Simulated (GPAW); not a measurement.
# BTe (GaSe-type monolayer): G0W0 on several meshes in GPAW

Aim: the GW shift of BTe (GaSe-type monolayer) against the k mesh.

Method: PBE and many-body steps on it, plane waves, in GPAW 26.7.0.

Report form: the programs' logs are mostly left out.

## 1. The starting structure

The cell holds 4 atoms: 2 B and 2 Te. Cell: a = 3.554 Å, b = 3.554 Å, c = 14.500 Å, α = 90.0°, β = 90.0°, γ = 120.0°. Vacuum lies along c.

Coordinates:

```cif
data_structure
_symmetry_space_group_name_H-M 'P 1'
_symmetry_Int_Tables_number 1
_cell_length_a 3.5537
_cell_length_b 3.5537
_cell_length_c 14.5000
_cell_angle_alpha 90.000
_cell_angle_beta 90.000
_cell_angle_gamma 120.000
_cell_volume 158.59
loop_
_atom_site_label
_atom_site_type_symbol
_atom_site_fract_x
_atom_site_fract_y
_atom_site_fract_z
_atom_site_occupancy
B1 B 0.33333 0.66667 0.55902 1
B2 B 0.33333 0.66667 0.44098 1
Te3 Te 0.66667 0.33333 0.63195 1
Te4 Te 0.66667 0.33333 0.36805 1
```

The structure was relaxed with PBE. The runs that relaxed it are not among those shown. Spin-orbit coupling is left out unless a step names it.

## 2. Empty states on the mesh, 9×9×1 mesh, 267 bands

This step: GPAW 26.7.0; DFT, PBE, plane waves, PAW.

The sums over transitions need many empty states on a uniform mesh; this step solves for them.

File run.py:

```python
import json
import numpy as np
from gpaw.mpi import world
from gpaw import GPAW

calc = GPAW('gs.gpw').fixed_density(kpts={'size': (9, 9, 1), 'gamma': True},
    nbands=311,
    convergence={'bands': 267},
    txt='nscf.txt')
calc.write('full.gpw', mode='all')
res = {}
kpts = calc.get_ibz_k_points()
res['kpts'] = kpts
res['eigenvalues'] = [calc.get_eigenvalues(kpt=k) for k in range(len(kpts))]
res['n_electrons'] = calc.get_number_of_electrons()

if world.rank == 0:
    with open('result.json', 'w') as f:
        json.dump(res, f, default=lambda x: x.tolist())
```

Command:

```
$ mpirun -n 4 gpaw python run.py
```

It took 4.2 min on 4 MPI ranks of Arm Neoverse V1, shared host; peak memory 1.5 GiB.

This step gave:

* gap: 1.519 eV
* k of the valence top: 0, 0, 0
* k of the conduction bottom: 0.3333, 0.3333, 0
* least direct gap: 2.376 eV
* k points computed: 12
* lowest point of the top converged band, above the valence top: 74.3000 eV

On this mesh the gap is 1.519 eV.

## 3. 9×9×1

Now the one-shot GW correction: screening in the RPA, then the self-energy of the levels asked for.

This step: G0W0 on PBE, plane waves, PAW.

File run.py:

```python
import json
import numpy as np
from gpaw.mpi import world
from gpaw.response.g0w0 import G0W0

gw = G0W0('full.gpw',
    filename='gw',
    kpts=[0, 6],
    bands=(7, 11),
    ecut=48,
    nbands=119,
    truncation='2D',
    integrate_gamma='sphere',
    q0_correction=True,
    frequencies={'type': 'nonlinear', 'domega0': 0.15, 'omega2': 15.0},
    eta=0.1,
    nblocksmax=True)
gw.calculate()
res = {mode: {k: v for k, v in r.items() if k != 'sigma_eskwn'}
       for mode, r in gw.all_results.items()}

if world.rank == 0:
    with open('result.json', 'w') as f:
        json.dump(res, f, default=lambda x: x.tolist())
```

Command:

```
$ mpirun -n 4 gpaw python run.py
```

Wall time 2.9 min (4 MPI ranks); peak memory 2.1 GiB.

This step gave:

- G0W0 gap on the points computed: 2.299 eV
- least direct G0W0 gap on the computed points: 3.554 eV
- Z at the valence top: 0.7842
- Z at the conduction bottom: 0.7821
- starting gap on the mesh: 1.519 eV
- k of the valence top: 0, 0, 0
- k of the conduction bottom: 0.3333, 0.3333, 0

The gap on the mesh goes from 1.52 eV to 2.30 eV, a correction of +0.78 eV.

## 4. Empty states on the mesh, 6×6×1 mesh, 129 bands

This step: DFT, PBE, plane waves, PAW.

File run.py:

```python
import json
import numpy as np
from gpaw.mpi import world
from gpaw import GPAW

calc = GPAW('gs.gpw').fixed_density(kpts={'size': (6, 6, 1), 'gamma': True},
    nbands=150,
    convergence={'bands': 129},
    txt='nscf.txt')
calc.write('full.gpw', mode='all')
res = {}
kpts = calc.get_ibz_k_points()
res['kpts'] = kpts
res['eigenvalues'] = [calc.get_eigenvalues(kpt=k) for k in range(len(kpts))]
res['n_electrons'] = calc.get_number_of_electrons()

if world.rank == 0:
    with open('result.json', 'w') as f:
        json.dump(res, f, default=lambda x: x.tolist())
```

Command:

```
$ mpirun -n 4 gpaw python run.py
```

It took 57 s on 4 MPI ranks; peak memory 1.1 GiB.

Numbers from this step:

```yaml
gap: 1.519 eV
k_of_the_valence_top: 0, 0, 0
k_of_the_conduction_bottom: 0.3333, 0.3333, 0
least_direct_gap: 2.376 eV
k_points_computed: 7
lowest_point_of_the_top_converged_band_above_the_valence_top: 43.57 eV
```

On this mesh the gap is 1.519 eV.

## 5. 6×6×1

This step: G0W0 on PBE, plane waves, PAW.

File run.py:

```python
import json
import numpy as np
from gpaw.mpi import world
from gpaw.response.g0w0 import G0W0

gw = G0W0('full.gpw',
    filename='gw',
    kpts=[0, 4],
    bands=(7, 11),
    ecut=48,
    nbands=119,
    truncation='2D',
    integrate_gamma='sphere',
    q0_correction=True,
    frequencies={'type': 'nonlinear', 'domega0': 0.15, 'omega2': 15.0},
    eta=0.1,
    nblocksmax=True)
gw.calculate()
res = {mode: {k: v for k, v in r.items() if k != 'sigma_eskwn'}
       for mode, r in gw.all_results.items()}

if world.rank == 0:
    with open('result.json', 'w') as f:
        json.dump(res, f, default=lambda x: x.tolist())
```

Command:

```
$ mpirun -n 4 gpaw python run.py
```

Wall time 52 s (4 MPI ranks); peak memory 1.4 GiB; 3.5 min of CPU time.

Numbers from this step:

```
G0W0 gap on the points computed              : 2.274 eV
least direct G0W0 gap on the computed points : 3.543 eV
Z at the valence top                         : 0.7792
Z at the conduction bottom                   : 0.7807
starting gap on the mesh                     : 1.519 eV
k of the valence top                         : 0, 0, 0
k of the conduction bottom                   : 0.3333, 0.3333, 0
```

Against G0W0 in GPAW (9×9×1 mesh, 119 bands, screening to 48 eV, full frequency, Hilbert transform), the gap moves by −0.025 eV.

## 6. The runs together

Times are wall times on 4 MPI ranks of Arm Neoverse V1, shared host, good to a factor of about two.

```csv
run,mesh,bands,screening cutoff (eV),DFT gap (eV),gap on the mesh (eV),direct (eV),time
9×9×1,9×9×1,119,48,1.519,2.299,3.554,2.9 min
6×6×1,6×6×1,119,48,1.519,2.274,3.543,52 s
```

## 7. Results

* 9×9×1: 2.299 eV
* 6×6×1: 2.274 eV
* known limits: not at the basis limit; no spin-orbit coupling

In words: 6×6×1: −0.025 eV against 9×9×1. Bands and cutoff are finite, so the gap is not at the basis limit. The miss can reach some tenths of an eV and take either sign; the mesh is an error of its own. These stock PAW sets were not made for GW; the filled d or f shell of Te lies in the frozen core, which bears on start and correction. In the G0W0 runs levels were corrected at 2 k points alone, so a gap called «on the mesh» is the least over those, and an edge elsewhere would be missed. The many-body steps are scalar-relativistic: spin-orbit coupling is not in them.

[Paths, hosts, dates, memory and timing lines, banners, echoed tables and standing remarks are left out of the program output.]

[Logs are printed without paths, hosts, clocks, repeated set-up lines and the standing remarks that a program may print on its own settings, such as how far it seeks lower states.]

[Runs of the session that timed out or met a known fault of the program may be left out.]

[Hosts, paths, dates, database ids (printed as entryN), source tags and the programs' standing remarks are cut or masked in the printed files.]
